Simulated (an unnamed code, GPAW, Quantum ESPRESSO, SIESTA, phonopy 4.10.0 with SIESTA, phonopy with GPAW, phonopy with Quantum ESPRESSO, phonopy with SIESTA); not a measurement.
# Be2Al (Fm-3m): bases and programs for finite displacements, part 3 of 3

How far do programs and bases agree on the phonons of Be2Al (Fm-3m)?

Quantum ESPRESSO 7.5; DFT LDA, plane waves, GBRV ultrasoft pseudopotentials (first level; the others are named where they enter).

So far, highest frequency (cm⁻¹): step 8 (force constants by phonopy, GPAW LDA (own cell)) 493.

The structure was built from a prototype and need not be the compound's stable phase.

**12. From forces to phonons, SIESTA LDA DZ (own cell)**

Level of this step: DFT LDA, numerical atomic orbitals (DZ), PseudoDojo norm-conserving pseudopotentials converted to PSML (phonopy 4.10.0 with SIESTA).

Input file phonons.py:

```python
import numpy as np
import phonopy

ph = phonopy.load('phonopy_disp.yaml', produce_fc=False, is_nac=False)
f = np.load('forces.npy')
ph.forces = f - f.mean(axis=1, keepdims=True)
ph.produce_force_constants()
ph.symmetrize_force_constants()
ph.run_mesh([2, 2, 2], is_gamma_center=True)
for q, w, x in zip(ph.mesh.qpoints, ph.mesh.weights, ph.mesh.frequencies):
    print('q', np.round(q, 4), 'weight', w, 'THz', np.round(x, 3))
ph.run_mesh([15, 15, 15], is_gamma_center=True)
ph.run_thermal_properties(temperatures=[100, 300], cutoff_frequency=0.05)
for t, F, S, C in zip(*ph.thermal_properties.thermal_properties):
    print(f'T {t:.0f} K  F {F:.3f} kJ/mol  S {S:.3f} J/K/mol  Cv {C:.3f} J/K/mol')
```

The run is started by

```
$ python phonons.py
```

Output:

```text
q [0. 0. 0.] weight 1 THz [-0.    -0.     0.    11.877 11.877 11.877 13.329 13.329 13.329]
q [-0.5  0.   0. ] weight 4 THz [ 4.421  4.421  6.782 10.206 11.75  11.75  13.959 13.959 14.756]
q [-0.5 -0.5  0. ] weight 3 THz [ 5.558  5.558  7.477  7.477  7.556 10.185 12.429 16.627 16.627]
T 100 K  F 17.494 kJ/mol  S 11.743 J/K/mol  Cv 21.642 J/K/mol
T 300 K  F 10.490 kJ/mol  S 57.202 J/K/mol  Cv 59.648 J/K/mol
```

Numbers from this step:

```yaml
share_of_modes_beyond_3i_cm_minus1_on_the_dense_interpolated_mesh: 0
mean_frequency: 332 cm⁻¹
debye_temperature_second_moment: 668 K
logarithmic_mean_frequency: 295.1 cm⁻¹
lowest_frequency_on_the_path: 0 cm⁻¹
highest_optical_zone_centre_mode_no_lo_to_term: 444.6 cm⁻¹
lowest_optical_zone_centre_mode: 396.2 cm⁻¹
lowest_mode_on_the_q_mesh_acoustic_ones_at_the_zone_centre_apart: 147.5 cm⁻¹
zero_point_energy_per_atom: 61.75 meV
heat_capacity_at_300_k: 19.89 J/(mol atoms K)
vibrational_entropy_at_300_k: 19.08 J/(mol atoms K)
```

No LO-TO term; unit eigenvectors of the mass-weighted matrix. The modes at Γ (shares of kinetic energy by element, %):

| mode | frequency (cm⁻¹) | symmetry | Be % | Al % |
| --- | --- | --- | --- | --- |
| 1 | 0.0 | T1u | 40 | 60 |
| 2 | 0.0 | T1u | 40 | 60 |
| 3 | 0.0 | T1u | 40 | 60 |
| 4 | 396.2 | T1u | 60 | 40 |
| 5 | 396.2 | T1u | 60 | 40 |
| 6 | 396.2 | T1u | 60 | 40 |
| 7 | 444.6 | T2g | 100 | 0 |
| 8 | 444.6 | T2g | 100 | 0 |
| 9 | 444.6 | T2g | 100 | 0 |

Displacements in mode 5 (396.2 cm⁻¹), the largest set to 1:
```
Be1 -1.00 -0.01  0.04
Be2 -1.00 -0.01  0.04
Al3  0.67  0.01 -0.03
```

Displacements in mode 9 (444.6 cm⁻¹), the largest set to 1:
```
Be1  1.00  0.00  0.27
Be2 -1.00  0.00 -0.27
Al3  0.00  0.00  0.00
```

Frequencies (cm⁻¹) at each irreducible wavevector; negative means imaginary. Frequencies by wavevector:

| q (fractions) | star | mode 1 | mode 2 | mode 3 | mode 4 | mode 5 | mode 6 | mode 7 | mode 8 | mode 9 |
| --- | --- | --- | --- | --- | --- | --- | --- | --- | --- | --- |
| 0 0 0 | 1 | 0 | 0 | 0 | 396.2 | 396.2 | 396.2 | 444.6 | 444.6 | 444.6 |
| -0.5 0 0 | 4 | 147.5 | 147.5 | 226.2 | 340.4 | 391.9 | 391.9 | 465.6 | 465.6 | 492.2 |
| -0.5 -0.5 0 | 3 | 185.4 | 185.4 | 249.4 | 249.4 | 252.1 | 339.7 | 414.6 | 554.6 | 554.6 |

The top of the spectrum, reached at another wavevector, goes from 495 cm⁻¹ in the first level to 555 cm⁻¹, in a cell 24.7 % larger. The imaginary modes of the first level are gone.

**13. The two compared: Quantum ESPRESSO LDA GBRV ultrasoft 45 (own cell) and SIESTA LDA DZ (own cell)**

Modes are paired by rank here, not by symmetry.

The SIESTA run has an energy shift of 0.005 Ry.

Numbers from this step:

| Property | Result |
| --- | --- |
| root-mean-square difference | 142.9 cm⁻¹ |
| largest difference | 356.7 cm⁻¹ |
| root-mean-square difference on the path | 137.2 cm⁻¹ |
| largest difference on the path | 356.7 cm⁻¹ |

The 12 of 24 modes that differ most. Frequencies side by side:

| q (reciprocal lattice) | mode | Quantum ESPRESSO LDA GBRV ultrasoft 45 (own cell) (cm⁻¹) | SIESTA LDA DZ (own cell) (cm⁻¹) |
| --- | --- | --- | --- |
| 0 0 0 | 4 | 277.6 | 396.2 |
| 0 0 0 | 5 | 277.6 | 396.2 |
| 0 0 0 | 6 | 277.6 | 396.2 |
| -0.5 0 0 | 1 | -111.7 | 147.5 |
| -0.5 0 0 | 2 | -111.7 | 147.5 |
| -0.5 -0.5 0 | 1 | -171.3 | 185.4 |
| -0.5 -0.5 0 | 2 | -171.3 | 185.4 |
| -0.5 -0.5 0 | 4 | 299 | 249.4 |
| -0.5 -0.5 0 | 5 | 408.7 | 252.1 |
| -0.5 -0.5 0 | 6 | 408.7 | 339.7 |
| -0.5 -0.5 0 | 8 | 461.6 | 554.6 |
| -0.5 -0.5 0 | 9 | 476.8 | 554.6 |

Lines: Quantum ESPRESSO LDA GBRV ultrasoft 45 (own cell). The phonon branches at the labelled points (cm⁻¹):

| point | branch 1 | branch 2 | branch 3 | branch 4 | branch 5 | branch 6 | branch 7 | branch 8 | branch 9 |
| --- | --- | --- | --- | --- | --- | --- | --- | --- | --- |
| Γ | 0 | 0 | 0 | 278 | 278 | 278 | 493 | 493 | 493 |
| halfway | -134 | -134 | 143 | 352 | 352 | 394 | 431 | 485 | 485 |
| X | -171 | -171 | 272 | 299 | 409 | 409 | 462 | 462 | 477 |
| halfway | -170 | -156 | 276 | 277 | 406 | 427 | 461 | 462 | 473 |
| U | -166 | -116 | 235 | 296 | 396 | 453 | 457 | 464 | 468 |
| K | -166 | -116 | 235 | 296 | 396 | 453 | 457 | 464 | 468 |
| halfway | -112 | 6 | 63 | 331 | 369 | 394 | 439 | 479 | 494 |
| Γ | 0 | 0 | 0 | 278 | 278 | 278 | 493 | 493 | 493 |
| halfway | -92 | -92 | 117 | 318 | 318 | 387 | 463 | 486 | 486 |
| L | -112 | -112 | 216 | 345 | 345 | 405 | 474 | 482 | 482 |
| halfway | -155 | 13 | 168 | 350 | 382 | 406 | 464 | 473 | 483 |
| W | -185 | 146 | 146 | 285 | 445 | 449 | 449 | 449 | 465 |
| halfway | -178 | -122 | 254 | 278 | 421 | 428 | 459 | 464 | 469 |
| X | -171 | -171 | 272 | 299 | 409 | 409 | 462 | 462 | 477 |

The same for SIESTA LDA DZ (own cell):

| point | branch 1 | branch 2 | branch 3 | branch 4 | branch 5 | branch 6 | branch 7 | branch 8 | branch 9 |
| --- | --- | --- | --- | --- | --- | --- | --- | --- | --- |
| Γ | 0 | 0 | 0 | 396 | 396 | 396 | 445 | 445 | 445 |
| X | 185 | 185 | 249 | 249 | 252 | 340 | 415 | 555 | 555 |
| U | 173 | 191 | 194 | 268 | 307 | 396 | 441 | 525 | 528 |
| K | 173 | 191 | 194 | 268 | 307 | 396 | 441 | 525 | 528 |
| Γ | 0 | 0 | 0 | 396 | 396 | 396 | 445 | 445 | 445 |
| L | 148 | 148 | 226 | 340 | 392 | 392 | 466 | 466 | 492 |
| W | 160 | 217 | 217 | 240 | 275 | 455 | 464 | 464 | 536 |
| X | 185 | 185 | 249 | 249 | 252 | 340 | 415 | 555 | 555 |

The first set of phonon branches as a text plot (rows in cm⁻¹):

```
    539 |
    508 |                     ***
    478 |********************************************************
    447 |     *  **  *********  **           ***       **********
    416 |      **   *****     **             ******   ****   ****
    385 |      * ***     **** ****          *      ****
    354 |    **** *          ******       **    *******
    324 |   ***    **     ***   ****     * *****       **
    293 |****        ** **        *********              ***** **
    262 |           *****                                     ***
    231 |          *     *                       *           *
    200 |        **       ***                  ** ***       *
    169 |       *            *                *      ***   *
    139 |      *              *              *          ***
    108 |    **                *            *          **  *
     77 |   *                   *          *
     46 |  *                             **                 *
     15 |**                     ********              *
    -15 |                      * *   ** *
    -46 | **                 **   ***** **           *
    -77 |   *             ***     **      ***
   -108 |    **                 **           ********        *
   -139 |      **       **   ***                    **        *
   -169 |        ************                         ***********
         Γ           X   K             Γ         L        W     X
```

Differences on the mesh leave out the acoustic modes at Γ and count each listed wavevector once.

The largest difference on the solved modes is 356.7 cm⁻¹, 72 % of the first level's highest frequency, between 171i and 185 cm⁻¹ as paired by rank.

**14. Displaced cells, SIESTA LDA TZP**

Strictly confined atomic orbitals (TZP) keep the basis small; forces then carry an error of the basis and a ripple from the real-space grid.

This step: DFT LDA, numerical atomic orbitals (TZP), PseudoDojo norm-conserving pseudopotentials converted to PSML (SIESTA 5.4.2).

Input file forces.py:

```python
import os
import numpy as np
from ase.io import read, write
from ase.units import Rydberg
from ase.calculators.siesta import Siesta
from ase.calculators.siesta.parameters import Species
from glob import glob

def calculator(label):
    return Siesta(label='siesta', directory=label, command='mpirun -n 4 siesta < PREFIX.fdf > PREFIX.out', xc='PW92', basis_set='TZP',
                  energy_shift=0.01 * Rydberg, mesh_cutoff=800 * Rydberg, spin='non-polarized', pseudo_path=os.path.abspath('pseudo'), symlink_pseudos=True,
                  species=[Species(symbol=e, basis_set='TZP', pseudopotential=e + '.psml') for e in ['Be', 'Al']],
                  fdf_arguments={'kgrid.MonkhorstPack': ['6 0 0 0.0', '0 6 0 0.0', '0 0 6 0.0'], 'SCF.DM.Tolerance': 1e-6, 'MaxSCFIterations': 200, 'SCF.MustConverge': True,
                                 'ElectronicTemperature': '0.1 eV', 'SCF.Mixer.Weight': 0.2, 'SCF.Mixer.History': 8, 'Diag.ParallelOverK': True, 'PAO.Polarization.NonPerturbative': True,
                                 'Grid.CellSampling': ['0.5 0.5 0.0', '0.5 0.0 0.5', '0.0 0.5 0.5']})

forces = []
for name in sorted(glob('POSCAR-*')):
    atoms = read(name, format='vasp')
    atoms.calc = calculator(name.replace('POSCAR', 'disp'))
    forces.append(atoms.get_forces())
    print(name, 'energy', round(atoms.get_potential_energy(), 6), 'eV  largest force', round(float(abs(forces[-1]).max()), 5), 'eV/A', flush=True)
np.save('forces.npy', np.array(forces))
```

Input file POSCAR:

```
Be Al
 1.0000000000000000
     0.0000000000000000    2.6965833000000030    2.6965833000000021
     2.6965832999999999    0.0000000000000000    2.6965833000000008
     2.6965832999999999    2.6965833000000017    0.0000000000000000
 Be  Al 
   2   1
Direct
  0.2499999999999999  0.2500000000000000  0.2500000000000000
  0.7500000000000001  0.7500000000000001  0.7499999999999998
  0.0000000000000000  0.0000000000000000  0.0000000000000000
```

Input file displace.py:

```python
import phonopy
from phonopy.interface.calculator import read_crystal_structure, write_supercells_with_displacements

cell, info = read_crystal_structure('POSCAR', interface_mode='vasp')
ph = phonopy.Phonopy(cell, supercell_matrix=[2, 2, 2], primitive_matrix='P')
ph.generate_displacements(distance=0.02)
write_supercells_with_displacements('vasp', ph.supercell, ph.supercells_with_displacements)
ph.save('phonopy_disp.yaml')
print(len(ph.supercells_with_displacements), 'displaced supercells of', len(ph.supercell), 'atoms')
```

The run is started by

```
$ python displace.py
$ python forces.py
```

Output:

```text
POSCAR-001 energy -6512.524262 eV  largest force 0.06594 eV/A
POSCAR-002 energy -6512.523147 eV  largest force 0.1449 eV/A
```

Worked out from the results:

| Quantity | Value |
| --- | --- |
| net force left over, by displaced cell | 5.40e-4, 2.20e-4 eV/Å |

The largest force components lie between 0.066 and 0.14 eV/Å.

**15. From forces to phonons, SIESTA LDA TZP**

phonons.py is that of step 12.

The run is started by

```
$ python phonons.py
```

Output:

```text
q [0. 0. 0.] weight 1 THz [-0.    -0.     0.     8.607  8.607  8.607 15.204 15.204 15.204]
q [-0.5  0.   0. ] weight 4 THz [-3.932 -3.932  6.78  10.632 10.632 12.654 14.61  14.882 14.882]
q [-0.5 -0.5  0. ] weight 3 THz [-5.676 -5.676  8.543  9.379 12.502 12.502 14.609 14.609 14.671]
T 100 K  F 16.465 kJ/mol  S 5.556 J/K/mol  Cv 10.474 J/K/mol
T 300 K  F 12.505 kJ/mol  S 35.068 J/K/mol  Cv 43.798 J/K/mol
```

Numbers from this step:

```yaml
share_of_modes_beyond_3i_cm_minus1_on_the_dense_interpolated_mesh: 0.2103
lowest_frequency_on_the_path: -200.9 cm⁻¹
highest_optical_zone_centre_mode_no_lo_to_term: 507.1 cm⁻¹
lowest_optical_zone_centre_mode: 287.1 cm⁻¹
lowest_mode_on_the_q_mesh_acoustic_ones_at_the_zone_centre_apart: -189.3 cm⁻¹
```

No LO-TO term; unit eigenvectors of the mass-weighted matrix. Modes at Γ, with each element's share of the kinetic energy:

| mode | frequency (cm⁻¹) | symmetry | Be % | Al % |
| --- | --- | --- | --- | --- |
| 1 | 0.0 | T1u | 40 | 60 |
| 2 | 0.0 | T1u | 40 | 60 |
| 3 | 0.0 | T1u | 40 | 60 |
| 4 | 287.1 | T2g | 100 | 0 |
| 5 | 287.1 | T2g | 100 | 0 |
| 6 | 287.1 | T2g | 100 | 0 |
| 7 | 507.1 | T1u | 60 | 40 |
| 8 | 507.1 | T1u | 60 | 40 |
| 9 | 507.1 | T1u | 60 | 40 |

Frequencies (cm⁻¹) at each irreducible wavevector; negative means imaginary. Frequencies by wavevector:

| q (fractions) | star | mode 1 | mode 2 | mode 3 | mode 4 | mode 5 | mode 6 | mode 7 | mode 8 | mode 9 |
| --- | --- | --- | --- | --- | --- | --- | --- | --- | --- | --- |
| 0 0 0 | 1 | 0 | 0 | 0 | 287.1 | 287.1 | 287.1 | 507.1 | 507.1 | 507.1 |
| -0.5 0 0 | 4 | -131.2 | -131.2 | 226.2 | 354.6 | 354.6 | 422.1 | 487.3 | 496.4 | 496.4 |
| -0.5 -0.5 0 | 3 | -189.3 | -189.3 | 285 | 312.9 | 417 | 417 | 487.3 | 487.3 | 489.4 |

The thermal lines of the log leave the imaginary modes out and are not taken as results.

The highest mode goes from 495 cm⁻¹ in the first level to 512 cm⁻¹ in the same cell.

**16. Side by side: Quantum ESPRESSO LDA GBRV ultrasoft 45 (own cell) and SIESTA LDA TZP**

Modes are paired by rank here, not by symmetry.

The SIESTA run has an energy shift of 0.01 Ry.

Numbers from this step:

| Quantity | Value |
| --- | --- |
| root-mean-square difference | 15.13 cm⁻¹ |
| largest difference | 25.74 cm⁻¹ |
| root-mean-square difference on the path | 15.2 cm⁻¹ |
| largest difference on the path | 84.8 cm⁻¹ |

The 12 of 24 modes that differ most. Frequencies side by side:

| q (reciprocal lattice) | mode | Quantum ESPRESSO LDA GBRV ultrasoft 45 (own cell) (cm⁻¹) | SIESTA LDA TZP (cm⁻¹) |
| --- | --- | --- | --- |
| 0 0 0 | 7 | 492.8 | 507.1 |
| 0 0 0 | 8 | 492.8 | 507.1 |
| 0 0 0 | 9 | 492.8 | 507.1 |
| -0.5 0 0 | 1 | -111.7 | -131.2 |
| -0.5 0 0 | 2 | -111.7 | -131.2 |
| -0.5 0 0 | 6 | 405.2 | 422.1 |
| -0.5 0 0 | 8 | 481.9 | 496.4 |
| -0.5 0 0 | 9 | 481.9 | 496.4 |
| -0.5 -0.5 0 | 1 | -171.3 | -189.3 |
| -0.5 -0.5 0 | 2 | -171.3 | -189.3 |
| -0.5 -0.5 0 | 7 | 461.6 | 487.3 |
| -0.5 -0.5 0 | 8 | 461.6 | 487.3 |

Lines: Quantum ESPRESSO LDA GBRV ultrasoft 45 (own cell). The phonon branches at the labelled points (cm⁻¹):

| point | branch 1 | branch 2 | branch 3 | branch 4 | branch 5 | branch 6 | branch 7 | branch 8 | branch 9 |
| --- | --- | --- | --- | --- | --- | --- | --- | --- | --- |
| Γ | 0 | 0 | 0 | 278 | 278 | 278 | 493 | 493 | 493 |
| halfway | -134 | -134 | 143 | 352 | 352 | 394 | 431 | 485 | 485 |
| X | -171 | -171 | 272 | 299 | 409 | 409 | 462 | 462 | 477 |
| halfway | -170 | -156 | 276 | 277 | 406 | 427 | 461 | 462 | 473 |
| U | -166 | -116 | 235 | 296 | 396 | 453 | 457 | 464 | 468 |
| K | -166 | -116 | 235 | 296 | 396 | 453 | 457 | 464 | 468 |
| halfway | -112 | 6 | 63 | 331 | 369 | 394 | 439 | 479 | 494 |
| Γ | 0 | 0 | 0 | 278 | 278 | 278 | 493 | 493 | 493 |
| halfway | -92 | -92 | 117 | 318 | 318 | 387 | 463 | 486 | 486 |
| L | -112 | -112 | 216 | 345 | 345 | 405 | 474 | 482 | 482 |
| halfway | -155 | 13 | 168 | 350 | 382 | 406 | 464 | 473 | 483 |
| W | -185 | 146 | 146 | 285 | 445 | 449 | 449 | 449 | 465 |
| halfway | -178 | -122 | 254 | 278 | 421 | 428 | 459 | 464 | 469 |
| X | -171 | -171 | 272 | 299 | 409 | 409 | 462 | 462 | 477 |

The same for SIESTA LDA TZP:

| point | branch 1 | branch 2 | branch 3 | branch 4 | branch 5 | branch 6 | branch 7 | branch 8 | branch 9 |
| --- | --- | --- | --- | --- | --- | --- | --- | --- | --- |
| Γ | 0 | 0 | 0 | 287 | 287 | 287 | 507 | 507 | 507 |
| X | -189 | -189 | 285 | 313 | 417 | 417 | 487 | 487 | 489 |
| U | -183 | -132 | 241 | 310 | 405 | 465 | 480 | 482 | 486 |
| K | -183 | -132 | 241 | 310 | 405 | 465 | 480 | 482 | 486 |
| Γ | 0 | 0 | 0 | 287 | 287 | 287 | 507 | 507 | 507 |
| L | -131 | -131 | 226 | 355 | 355 | 422 | 487 | 496 | 496 |
| W | -201 | 141 | 141 | 300 | 456 | 458 | 468 | 468 | 488 |
| X | -189 | -189 | 285 | 313 | 417 | 417 | 487 | 487 | 489 |

The first set of phonon branches as a text plot (rows in cm⁻¹):

```
    497 |*******            ********************   ****
    468 |   **  ********************      ***********************
    438 |     ** *     **********                      *******
    408 |      **  *******    ***            ******* ****     ***
    379 |     * ***       ********         **       ***
    349 |    ***  **         *** **       *    ********
    319 |   **      *     ***   ****     * ****        **
    289 |***         *****         ********              ********
    260 |           *** *                                     ***
    230 |          *     *                       *           *
    200 |        **       ***                  ** ***       *
    171 |       *            *                *      **    *
    141 |      *              *              *         ****
    111 |    **                *            *           *  *
     81 |   *                              *           *
     52 |  *                    *         *
     22 | *                      ***     *            *     *
     -8 |*                     **   *****
    -37 | *                  **  *  *** *
    -67 |  *                *     ***    **          *
    -97 |   **            **     *         **********        *
   -127 |     **         *    ***                 ***         *
   -156 |       ***** ********                       **        **
   -186 |            *                                 **********
         Γ           X   K             Γ         L        W     X
```

Differences on the mesh leave out the acoustic modes at Γ and count each listed wavevector once.

The largest difference on the solved modes is 25.7 cm⁻¹, 5.2 % of the first level's highest frequency, between 462 and 487 cm⁻¹ as paired by rank; along the path, away from Γ and branch by branch, the interpolated bands part by up to 85 cm⁻¹.

**17. All levels side by side**

Results are set side by side.

No LO-TO term in any row. Ladder, by row:

| level | volume (Å³/atom) | highest (cm⁻¹) | mean of the real modes (cm⁻¹) | deepest imaginary point, path included (cm⁻¹; 0: none) | zero-point energy (eV/cell) | supercell |
| --- | --- | --- | --- | --- | --- | --- |
| Quantum ESPRESSO LDA GBRV ultrasoft 45 (own cell) | 13.07 | 494.8 | 375.9 | -184.9 | – | 2x2x2 |
| GPAW LDA 650 (own cell) | 13.15 | 492.6 | 374.7 | -184.7 | – | 2x2x2 |
| SIESTA LDA DZ (own cell) | 16.3 | 554.6 | 332 | 0 | 0.1852 | 2x2x2 |
| SIESTA LDA TZP | 13.07 | 512.3 | 392 | -200.9 | – | 2x2x2 |

The highest mode spans 492.6 to 554.6 cm⁻¹ over the rows.

**18. What came out**

```yaml
space_group_after_relaxation: Fm-3m
highest_optical_zone_centre_mode_no_lo_to_term_first_level: 492.8 cm⁻¹
lowest_mode_on_the_q_mesh_acoustic_ones_at_the_zone_centre_apart_first_level: -171.3 cm⁻¹
highest_frequency_quantum_espresso_lda_gbrv_ultrasoft_45_own_cell: 494.8 cm⁻¹
highest_frequency_gpaw_lda_650_own_cell: 492.6 cm⁻¹
highest_frequency_siesta_lda_dz_own_cell: 554.6 cm⁻¹
highest_frequency_siesta_lda_tzp: 512.3 cm⁻¹
```

In words: In the first level's cell, SIESTA LDA TZP misses Quantum ESPRESSO LDA GBRV ultrasoft 45 by 3.1 % of its highest frequency (root mean square). Each in its own relaxed cell, GPAW LDA 650 misses Quantum ESPRESSO LDA GBRV ultrasoft 45 by 0.64 %, and SIESTA LDA DZ, the farthest, misses it by 29 % of its highest frequency (root mean square). With Quantum ESPRESSO LDA, Be2Al is unstable, with a mode at 171i cm⁻¹, and its spectrum reaches 495 cm⁻¹. Of the further levels GPAW LDA 650 (own cell) and SIESTA LDA TZP stand closest, 3.4 % apart by the same measure. Imaginary modes count as negative numbers here; near zero a small change of the force constants moves a frequency far, so these shares overstate differences in soft modes and another measure could rank the levels otherwise. Where modes are paired by rank, a crossing of modes can hide larger changes than these shares show. These are harmonic frequencies at zero temperature: anharmonic shifts and linewidths and thermal expansion are left out. In a metal the frequencies hang on the k mesh and the smearing, most of all near Kohn anomalies. The runs are without spin polarisation, although the cell has an odd electron count or an open d or f shell, so a magnetic state was not tested. The unnamed code's run uses PAW files made for PBE under another functional. The q mesh stands for a supercell only 7.6 Å across, so branches between the solved wavevectors are rough. The structure is a hypothetical one, built on a prototype. The electrons are smeared by 0.1 eV in the forces, which acts like an electron temperature; in a metal or semimetal, modes can move by several per cent with it and with the k mesh.

[Host names and launcher messages were left out of these logs when they were recorded.]

[Logs are printed without paths, hosts, clocks, repeated set-up lines and the standing remarks that a program may print on its own settings, such as how far it seeks lower states.]

[Hosts, paths, dates, database ids (printed as entryN), source tags and the programs' standing remarks are cut or masked in the printed files.]
